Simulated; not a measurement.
# Photoemission of amorphous Si3N4

Aim: make a small model of amorphous Si3N4 and see how disorder spreads its core levels and valence spectrum.

Calculated with an electronic-structure code; DFT, PBEsol, plane-wave PAW, default files, scalar-relativistic.

This is a report of a sequence of runs, with most program output left out.

**1. Set-up**

The cell holds 42 atoms: 18 Si and 24 N. Cell: a = 7.840 Å, b = 7.840 Å, c = 7.840 Å, α = 90.0°, β = 90.0°, γ = 90.0°. How the cell was made: glass; density 2.9 g/cm³; hottest run set to 3500 K; random start, relaxed, three short dynamics runs, relaxed.

Coordinates:

```xyz
42
Lattice="7.8404 0.0000 0.0000 0.0000 7.8404 0.0000 0.0000 0.0000 7.8404" Properties=species:S:1:pos:R:3 pbc="T T T"
Si    5.4187    6.6572    6.5920
Si    2.1939    2.6744    6.9144
Si    0.7527    6.4808    7.2388
Si    4.2437    2.1662    1.5487
Si    1.6294    3.7365    4.3477
Si    4.1868    6.8112    1.9524
Si    1.5582    4.8811    0.9066
Si    7.6103    5.4758    4.1670
Si    5.3996    0.3607    3.5586
Si    2.6350    8.8136    4.3583
Si    6.4795    6.5667    1.5805
Si    4.0864    1.6657    5.9447
Si    6.5678    1.1003    7.4895
Si    1.4742    0.8724    1.7740
Si    4.8409    4.1297    4.1203
Si    6.9832    3.0392    6.0650
Si    4.6484    4.7633   -0.0313
Si    6.9965    2.7431    1.8648
N     5.8459    6.5756    4.2305
N    -0.3868    5.3618    2.3609
N     4.7210    0.4134    7.2103
N     0.9061    3.1333    5.8863
N     1.8622    7.2338    4.6361
N     1.6884    7.2590    0.8989
N     1.4963    2.0365    3.4031
N     2.4861    6.2779    1.5701
N     5.2723    2.8945    2.8594
N     6.8938    7.1142    7.7012
N     2.8972    4.1598   -0.1559
N     5.8814    3.6096   -0.4192
N     5.8099    2.4935    0.5276
N     4.7978    5.8240    3.5896
N     1.4707    2.1167    0.5390
N     0.1579    4.1457    1.7902
N     3.6216    3.8029    1.1678
N     0.9232    7.0472    3.8270
N     2.8849    1.4256    2.6994
N     3.3117    3.7073    4.7129
N     0.0981    1.5812    0.8939
N     6.3321    1.8194    3.1600
N     4.2412    0.5023    0.8189
N     6.4571    4.1411    4.8452
```

**2. Dynamics at 3500 K**

A short run with the thermostat set to 3500 K, starting from rest and too brief to equilibrate, lets the random network rearrange; the cutoff and mesh are cut down, since only a plausible structure is wanted.

File input.yaml:

```yaml
crystal:
  lattice:
    - [7.8404173681, 0.0, 0.0]
    - [0.0, 7.8404173681, 0.0]
    - [0.0, 0.0, 7.8404173681]
  atoms:
    - { symbol: Si, position: [0.69112992, 0.84908975, 0.84077488] }
    - { symbol: Si, position: [0.27982018, 0.3410997, 0.88189795] }
    - { symbol: Si, position: [0.09600305, 0.82659401, 0.92327253] }
    - { symbol: Si, position: [0.54126111, 0.27628759, 0.19752456] }
    - { symbol: Si, position: [0.20781674, 0.47657476, 0.55452201] }
    - { symbol: Si, position: [0.53399683, 0.86872378, 0.24902029] }
    - { symbol: Si, position: [0.19873547, 0.62255589, 0.11562535] }
    - { symbol: Si, position: [0.9706445, 0.69840364, 0.53147375] }
    - { symbol: Si, position: [0.68869178, 0.04600444, 0.4538803] }
    - { symbol: Si, position: [0.33608453, 1.12411822, 0.55587564] }
    - { symbol: Si, position: [0.82642335, 0.83754444, 0.20157728] }
    - { symbol: Si, position: [0.52119789, 0.21245387, 0.75821487] }
    - { symbol: Si, position: [0.8376799, 0.14033832, 0.95524366] }
    - { symbol: Si, position: [0.18802545, 0.11126793, 0.22626028] }
    - { symbol: Si, position: [0.61742619, 0.52671392, 0.52551692] }
    - { symbol: Si, position: [0.89067274, 0.38762873, 0.77355895] }
    - { symbol: Si, position: [0.59287405, 0.60753437, -0.00398907] }
    - { symbol: Si, position: [0.89236538, 0.34986875, 0.237839] }
    - { symbol: "N", position: [0.74561707, 0.83867818, 0.53957446] }
    - { symbol: "N", position: [-0.0493336, 0.68387214, 0.30112147] }
    - { symbol: "N", position: [0.6021409, 0.05272691, 0.9196328] }
    - { symbol: "N", position: [0.11556795, 0.39963255, 0.75076679] }
    - { symbol: "N", position: [0.23751185, 0.92263188, 0.59130449] }
    - { symbol: "N", position: [0.21534899, 0.9258465, 0.11465448] }
    - { symbol: "N", position: [0.19084622, 0.25975008, 0.43404781] }
    - { symbol: "N", position: [0.31708962, 0.80071337, 0.20026026] }
    - { symbol: "N", position: [0.67244711, 0.3691778, 0.36469398] }
    - { symbol: "N", position: [0.87926174, 0.90737593, 0.98224197] }
    - { symbol: "N", position: [0.36952204, 0.53056117, -0.01988389] }
    - { symbol: "N", position: [0.75013927, 0.46037919, -0.05347266] }
    - { symbol: "N", position: [0.74102088, 0.31803052, 0.06729871] }
    - { symbol: "N", position: [0.61193668, 0.74282245, 0.45783073] }
    - { symbol: "N", position: [0.18758147, 0.26997045, 0.06874379] }
    - { symbol: "N", position: [0.02014076, 0.52875552, 0.22833223] }
    - { symbol: "N", position: [0.46190883, 0.48503183, 0.14894526] }
    - { symbol: "N", position: [0.11774871, 0.8988348, 0.48811623] }
    - { symbol: "N", position: [0.36795286, 0.1818282, 0.34428779] }
    - { symbol: "N", position: [0.42239269, 0.47284562, 0.60109951] }
    - { symbol: "N", position: [0.01251043, 0.20167051, 0.11400732] }
    - { symbol: "N", position: [0.80761836, 0.23205856, 0.40304308] }
    - { symbol: "N", position: [0.54093727, 0.06406929, 0.10444342] }
    - { symbol: "N", position: [0.82355986, 0.52817227, 0.61798139] }
kpoints:
  mp_grid: { grid: [1, 1, 1] }
scf:
  occupations: { method: fermi_dirac, width: 0.1 }
  n_extra_bands: 27
hamiltonian:
  xc: pbesol
  pseudopotentials: { kind: paw }
output:
  forces: true
basis:
  ecutwfc: 320
md:
  timestep: 1.5
  n_steps: 150
  ensemble: nvt_langevin
  temperature: 3500
  seed: 2
```

On the command line:

```console
$ dft run input.yaml --threads 8 --pin off --max-ram 40960MiB --backend cuda --events-out ev --progress --plain --runs-dir out
```

The job ended after 33 s (1 × NVIDIA GB200 with 8 threads of Arm Neoverse V2, shared host; peak memory 0.99 GiB).

Rows from the run:

```csv
time (fs),T (K),potential (meV/atom)
0.0,0,0.0
15.0,698,45.4
30.0,801,122.3
45.0,1278,166.9
60.0,1567,230.6
75.0,1989,227.9
90.0,3095,191.5
105.0,2545,267.1
120.0,2973,223.1
135.0,2666,254.7
150.0,2921,244.1
165.0,3303,235.4
180.0,3175,211.4
195.0,3024,208.2
210.0,3533,165.3
225.0,3157,278.0
```

Mean square displacement at the end: Si 1.2 Å², N 1.5 Å².

From the last frames. The pair distribution g(r) by r; read off at these points:

```csv
r (Å),N–N,N–Si,Si–Si
0.03,0,0,0
0.17,0,0,0
0.31,0,0,0
0.45,0,0,0
0.65,0,0,0
0.79,0,0,0
0.93,0,0,0
1.06,0,0,0
1.20,0.842,0,0
1.34,0.813,0,0
1.47,1.12,0,0
1.61,0.187,3.30,0
1.82,0,3.18,0
1.96,0,2.28,0
2.09,0.111,0.776,0.0985
2.23,0.488,0.553,0.347
2.37,0.606,0.520,0.231
2.50,1.24,0.387,1.72
2.57,1.87,0.733,1.30
2.64,1.74,0.696,0.927
2.85,2.22,0.938,1.38
2.98,0.872,0.563,0.775
3.12,0.747,0.930,1.24
3.26,0.845,0.762,1.58
3.40,1.62,1.22,0.973
3.53,1.26,1.04,0.968
3.67,1.31,1.04,1.47
3.88,0.921,1.03,1.26
4.01,0.859,1.05,0.777
4.15,0.732,0.845,0.451
4.29,0.937,1.17,1.01
4.42,0.967,1.16,0.903
4.56,0.688,1.03,0.705
4.70,0.934,1.00,0.899
4.84,1.10,1.22,0.516
5.04,1.15,0.973,1.09
5.11,1.40,0.836,0.875
5.18,1.17,0.983,0.997
5.32,1.19,0.864,0.961
5.45,1.06,0.957,1.35
```

Beyond half the shortest lattice vector, 3.9 Å, g(r) counts periodic images.

This step gave:

| Quantity | Value |
| --- | --- |
| free energy | -20253.8260 eV |
| energy at zero smearing | -20253.7041 eV |
| smearing term TS | 0.2438 eV |
| Fermi energy | 8.493 eV |
| gap by band count | 0.2509 eV |
| symmetry operations | 1 |

**3. Dynamics at 1925 K**

A short run with the thermostat set to 1925 K, starting from rest and too brief to equilibrate, lets it settle further; the cutoff and mesh are cut down, since only a plausible structure is wanted.

File input.yaml:

```yaml
crystal:
  lattice:
    - [7.8404173681, 0.0, 0.0]
    - [0.0, 7.8404173681, 0.0]
    - [0.0, 0.0, 7.8404173681]
  atoms:
    - { symbol: Si, position: [0.7003064724, 0.903750555, 0.875884179] }
    - { symbol: Si, position: [0.2177710441, 0.499874156, 0.8551858016] }
    - { symbol: Si, position: [0.1982407557, 0.8456260698, 0.7974949266] }
    - { symbol: Si, position: [0.5319023769, 0.2234252303, 0.1986421885] }
    - { symbol: Si, position: [0.2226694088, 0.471720826, 0.5183260315] }
    - { symbol: Si, position: [0.4683059004, 0.6543793813, 0.2419217328] }
    - { symbol: Si, position: [0.1617496327, 0.5051954808, 0.1929803661] }
    - { symbol: Si, position: [0.8504271777, 0.7480402798, 0.4793294497] }
    - { symbol: Si, position: [0.6566715708, 0.0381852918, 0.5166370949] }
    - { symbol: Si, position: [0.1850699009, 1.170888462, 0.3047701397] }
    - { symbol: Si, position: [0.8918304728, 0.9009497473, 0.203184098] }
    - { symbol: Si, position: [0.4590180414, 0.1451148216, 0.6366054809] }
    - { symbol: Si, position: [0.9077837752, 0.1641535414, 0.904101853] }
    - { symbol: Si, position: [0.2516005891, -0.1113839819, 0.1079538111] }
    - { symbol: Si, position: [0.5725526005, 0.4674983515, 0.4944929291] }
    - { symbol: Si, position: [0.8068918458, 0.4350944304, 0.7535099533] }
    - { symbol: Si, position: [0.5366070217, 0.679272099, -0.0680220417] }
    - { symbol: Si, position: [0.8484620546, 0.4014989409, 0.2073931541] }
    - { symbol: "N", position: [0.7240250586, 0.8553047055, 0.6803308779] }
    - { symbol: "N", position: [-0.1043502069, 0.6881734903, 0.2585017183] }
    - { symbol: "N", position: [0.5649348797, 0.0763670446, 0.8800241411] }
    - { symbol: "N", position: [0.0291186994, 0.5456080702, 0.7165605042] }
    - { symbol: "N", position: [0.1799104767, 1.1738593499, 0.7340892255] }
    - { symbol: "N", position: [0.0867101972, 0.9905052703, 0.2540118882] }
    - { symbol: "N", position: [0.1235569955, 0.3707540197, 0.3821140109] }
    - { symbol: "N", position: [0.2105923033, 0.7264694438, 0.2155479726] }
    - { symbol: "N", position: [0.6896617379, 0.2776020335, 0.3736595314] }
    - { symbol: "N", position: [0.8779229659, 0.9706695684, 0.9840435263] }
    - { symbol: "N", position: [0.3190601556, 0.6714220885, -0.2158464002] }
    - { symbol: "N", position: [0.6790352359, 0.4599822338, -0.0619768141] }
    - { symbol: "N", position: [0.7143397885, 0.3505323761, 0.0586461601] }
    - { symbol: "N", position: [0.487842663, 0.6586922048, 0.4451128902] }
    - { symbol: "N", position: [0.1733595729, 0.351434329, 0.0275951064] }
    - { symbol: "N", position: [-0.0284157549, 0.565850739, 0.2103056901] }
    - { symbol: "N", position: [0.4217359066, 0.4307948021, 0.1741467976] }
    - { symbol: "N", position: [0.0870810619, 1.0646182276, 0.78055592] }
    - { symbol: "N", position: [0.3917778034, 0.1304653961, 0.3279546481] }
    - { symbol: "N", position: [0.4637013189, 0.3909028695, 0.7049951874] }
    - { symbol: "N", position: [0.0122096586, 0.2789948981, 0.0729196498] }
    - { symbol: "N", position: [0.7844237357, -0.0705645607, 0.409364284] }
    - { symbol: "N", position: [0.5077592173, 0.0596310132, 0.051713016] }
    - { symbol: "N", position: [0.7757444317, 0.5552069574, 0.5815420632] }
kpoints:
  mp_grid: { grid: [1, 1, 1] }
scf:
  occupations: { method: fermi_dirac, width: 0.1 }
  n_extra_bands: 27
hamiltonian:
  xc: pbesol
  pseudopotentials: { kind: paw }
output:
  forces: true
basis:
  ecutwfc: 320
md:
  timestep: 1.5
  n_steps: 120
  ensemble: nvt_langevin
  temperature: 1925
  seed: 2
```

It took 26 s on 1 × NVIDIA GB200 with 8 threads; peak memory 1 GiB.

The trajectory, sampled:

```csv
time (fs),T (K),potential (meV/atom)
0.0,0,0.0
12.0,2494,-288.3
24.0,2329,-290.8
36.0,2085,-260.2
48.0,2121,-292.4
60.0,2032,-318.0
72.0,1981,-336.7
84.0,1916,-353.3
96.0,2042,-351.7
108.0,1781,-335.0
120.0,2039,-363.1
132.0,1842,-347.2
144.0,1792,-357.1
156.0,1611,-355.2
168.0,1680,-337.2
180.0,2240,-391.9
```

Mean square displacement at the end: Si 0.47 Å², N 0.67 Å².

From the last frames. Pair distribution g(r) against r; read off at these points:

```csv
r (Å),N–N,N–Si,Si–Si
0.03,0,0,0
0.31,0,0,0
0.58,0,0,0
0.79,0,0,0
1.06,0,0,0
1.34,1.49,0,0
1.41,1.72,0,0
1.61,0.280,0.933,0
1.82,0,5.19,0
2.09,0,0.850,0
2.37,0.476,0.0866,0.462
2.64,2.33,0.672,0.495
2.71,2.38,0.617,0.764
2.85,1.77,0.579,1.06
2.92,1.97,0.685,1.98
3.05,1.72,0.937,2.45
3.12,1.27,0.598,2.39
3.40,0.989,1.02,1.16
3.67,0.991,1.51,0.576
3.88,1.26,1.27,0.890
4.15,0.831,0.948,1.35
4.42,0.558,1.08,1.08
4.70,1.14,1.14,0.918
4.91,1.09,1.33,0.843
5.18,1.24,1.11,0.836
5.25,1.33,0.881,1.06
5.45,1.26,0.914,1.12
```

Beyond half the shortest lattice vector, 3.9 Å, g(r) counts periodic images.

This step gave:

| Quantity | Value |
| --- | --- |
| free energy | -20270.2872 eV |
| energy at zero smearing | -20270.1970 eV |
| smearing term TS | 0.1805 eV |
| Fermi energy | 8.332 eV |
| gap by band count | 0.3253 eV |

**4. Dynamics at 300 K**

A short run with the thermostat set to 300 K, starting from rest and too brief to equilibrate, lets it settle further; the cutoff and mesh are cut down, since only a plausible structure is wanted.

File input.yaml:

```yaml
crystal:
  lattice:
    - [7.8404173681, 0.0, 0.0]
    - [0.0, 7.8404173681, 0.0]
    - [0.0, 0.0, 7.8404173681]
  atoms:
    - { symbol: Si, position: [0.6756670902, 0.8838563498, 0.8177840856] }
    - { symbol: Si, position: [0.2783390474, 0.407935647, 0.9334312003] }
    - { symbol: Si, position: [0.2358475881, 0.7993599625, 0.8000289262] }
    - { symbol: Si, position: [0.5023482148, 0.1933012172, 0.1857872555] }
    - { symbol: Si, position: [0.1946353326, 0.4651309425, 0.562624008] }
    - { symbol: Si, position: [0.4673918313, 0.5884647842, 0.2308742684] }
    - { symbol: Si, position: [0.0986284323, 0.5274518957, 0.1864347165] }
    - { symbol: Si, position: [0.7116591191, 0.7023529339, 0.4615309097] }
    - { symbol: Si, position: [0.6026314618, 0.0444468345, 0.4812628267] }
    - { symbol: Si, position: [0.1558909778, 1.1531357757, 0.3814363988] }
    - { symbol: Si, position: [0.8467179091, 0.9338848363, 0.1696004443] }
    - { symbol: Si, position: [0.3639046123, 0.1997841996, 0.7180362875] }
    - { symbol: Si, position: [0.9877096933, 0.1521581265, 0.8823843437] }
    - { symbol: Si, position: [0.2780179902, -0.0979611951, 0.1646311321] }
    - { symbol: Si, position: [0.5782129234, 0.4605466583, 0.5156987873] }
    - { symbol: Si, position: [0.9261103702, 0.480606504, 0.7378422083] }
    - { symbol: Si, position: [0.5694657757, 0.6398161544, -0.0611939492] }
    - { symbol: Si, position: [0.7704025512, 0.3679033706, 0.151576049] }
    - { symbol: "N", position: [0.7311032705, 0.892788062, 0.5854996224] }
    - { symbol: "N", position: [-0.1524690844, 0.7267821851, 0.267062238] }
    - { symbol: "N", position: [0.4454872375, -0.0212579504, 0.8582131016] }
    - { symbol: "N", position: [0.1044161849, 0.6366805465, 0.6508741108] }
    - { symbol: "N", position: [0.1977933821, 1.1167016524, 0.6179977482] }
    - { symbol: "N", position: [0.0742248892, 1.0006289034, 0.2351903669] }
    - { symbol: "N", position: [0.0847073449, 0.3663627862, 0.3924965489] }
    - { symbol: "N", position: [0.2441867665, 0.7004736327, 0.1891887897] }
    - { symbol: "N", position: [0.5959224193, 0.3774431592, 0.3012560163] }
    - { symbol: "N", position: [0.8509766865, 0.9600137832, 0.9189905191] }
    - { symbol: "N", position: [0.3510631709, 0.6207860681, -0.1259828179] }
    - { symbol: "N", position: [0.6963559715, 0.483676441, -0.1232709505] }
    - { symbol: "N", position: [0.714488454, 0.309680572, -0.0743474585] }
    - { symbol: "N", position: [0.5063194828, 0.6567734185, 0.4343521739] }
    - { symbol: "N", position: [0.0446127844, 0.4785061086, -0.047370943] }
    - { symbol: "N", position: [-0.1234880137, 0.5596780154, 0.2008517479] }
    - { symbol: "N", position: [0.3150413161, 0.37043564, 0.1529892184] }
    - { symbol: "N", position: [0.1298209898, 1.0143417168, 0.7496310043] }
    - { symbol: "N", position: [0.3753265817, 0.0526518712, 0.323357419] }
    - { symbol: "N", position: [0.3956096288, 0.3735924565, 0.5931438615] }
    - { symbol: "N", position: [-0.01280789, 0.3161971241, 0.0689223992] }
    - { symbol: "N", position: [0.6779234092, 0.0559928463, 0.2579391733] }
    - { symbol: "N", position: [0.4481519654, -0.0204492224, 0.0451012094] }
    - { symbol: "N", position: [0.7904651529, 0.5054540578, 0.5538229739] }
kpoints:
  mp_grid: { grid: [1, 1, 1] }
scf:
  occupations: { method: fermi_dirac, width: 0.1 }
  n_extra_bands: 27
hamiltonian:
  xc: pbesol
  pseudopotentials: { kind: paw }
output:
  forces: true
basis:
  ecutwfc: 320
md:
  timestep: 1.5
  n_steps: 80
  ensemble: nvt_langevin
  temperature: 300
  seed: 2
```

The job ended after 15 s (1 × NVIDIA GB200 with 8 threads; peak memory 1.1 GiB).

The trajectory, sampled:

```csv
time (fs),T (K),potential (meV/atom)
0.0,0,0.0
9.0,758,-100.3
15.0,1084,-142.6
24.0,944,-140.2
33.0,898,-150.4
39.0,792,-141.6
48.0,745,-142.5
57.0,750,-152.7
63.0,723,-160.1
72.0,662,-158.2
81.0,592,-155.0
87.0,516,-154.5
96.0,577,-165.4
105.0,732,-191.9
111.0,733,-196.0
120.0,637,-191.0
```

Mean square displacement at the end: Si 0.098 Å², N 0.15 Å².

From the last frames. The pair distribution g(r) by r; read off at these points:

```csv
r (Å),N–N,N–Si,Si–Si
0.03,0,0,0
0.17,0,0,0
0.31,0,0,0
0.45,0,0,0
0.65,0,0,0
0.79,0,0,0
0.93,0,0,0
1.06,0,0,0
1.20,0,0,0
1.34,0.542,0,0
1.41,1.84,0,0
1.47,1.45,0,0
1.61,0,0.0622,0
1.82,0,6.66,0
1.96,0,1.44,0
2.09,0,0.776,0
2.23,0,0.163,0.347
2.37,0.0866,0.202,0.693
2.50,0.890,0.310,0.482
2.64,2.57,0.417,1.36
2.85,2.45,0.738,1.44
2.98,1.85,0.944,1.21
3.12,1.34,0.498,2.43
3.26,1.28,0.929,1.42
3.40,0.547,1.18,0.860
3.53,1.01,1.06,0.829
3.67,0.757,0.973,0.640
3.74,1.32,0.995,0.555
3.88,0.759,0.861,0.919
4.01,0.949,1.07,0.589
4.15,0.761,0.967,1.03
4.29,0.831,1.18,0.845
4.42,0.533,1.56,1.08
4.56,0.944,1.09,1.24
4.70,1.03,1.05,0.899
4.84,0.716,0.892,0.775
5.04,1.16,1.08,0.848
5.11,1.28,0.650,1.35
5.18,1.14,0.808,0.579
5.32,1.17,0.801,0.885
5.45,1.21,1.09,0.943
```

Beyond half the shortest lattice vector, 3.9 Å, g(r) counts periodic images.

Numbers from this step:

```
free energy             : -20278.3105 eV
energy at zero smearing : -20278.2895 eV
smearing term TS        : 0.04184 eV
Fermi energy            : 8.157 eV
gap by band count       : 0.8007 eV
```

[end of part 1 of 3]

[Logs are printed without paths, hosts, clocks, repeated set-up lines and the standing remarks that a program may print on its own settings, such as how far it seeks lower states.]

[Hosts, paths, dates, database ids (printed as entryN), source tags and the programs' standing remarks are cut or masked in the printed files.]

[Maps of the electrostatic potential energy from the program leave out the sawtooth potential of an applied field or a dipole correction, so their vacuum need not be flat; work functions include it.]
